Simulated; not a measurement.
```xyz
5
Lattice="5.788 0.000 0.000 0.000 5.788 0.000 0.000 0.000 5.788" Properties=species:S:1:pos:R:3 pbc="T T T" subject="NaMgI3 (built on the sites of a database entry of CsMgF3): the cell at rest" method="DFT r2SCAN, scalar-relativistic, plane waves, PAW" program="unnamed code" settings_of_one_run="cutoff 500 eV, 4×4×4 k-mesh, fixed occupations" cost="4 runs, 35 s in all on 8 threads of Arm Neoverse V2, shared host (the runs of this entry)" notes="The structure was built from a prototype and need not be the compound’s stable phase. Spin-orbit coupling is left out, which can matter for the heavy elements here. The starting cell was built on a prototype and not taken from a measurement, so the phase need not exist." space_group_after_relaxation_within_0p01_a="Pm-3m" lattice_constant_a="5.788 Å" lattice_constant_b="5.788 Å" lattice_constant_c="5.788 Å" volume_per_atom="38.8 Å³" gap_on_the_k_mesh="1.82 eV"
Na    0.000    0.000    0.000
Mg    2.894    2.894    2.894
I     0.000    2.894    2.894
I     2.894    0.000    2.894
I     2.894    2.894    0.000
```

[Logs are printed without paths, hosts, clocks, repeated set-up lines and the standing remarks that a program may print on its own settings, such as how far it seeks lower states.]

[Hosts, paths, dates, database ids (printed as entryN), source tags and the programs' standing remarks are cut or masked in the printed files.]
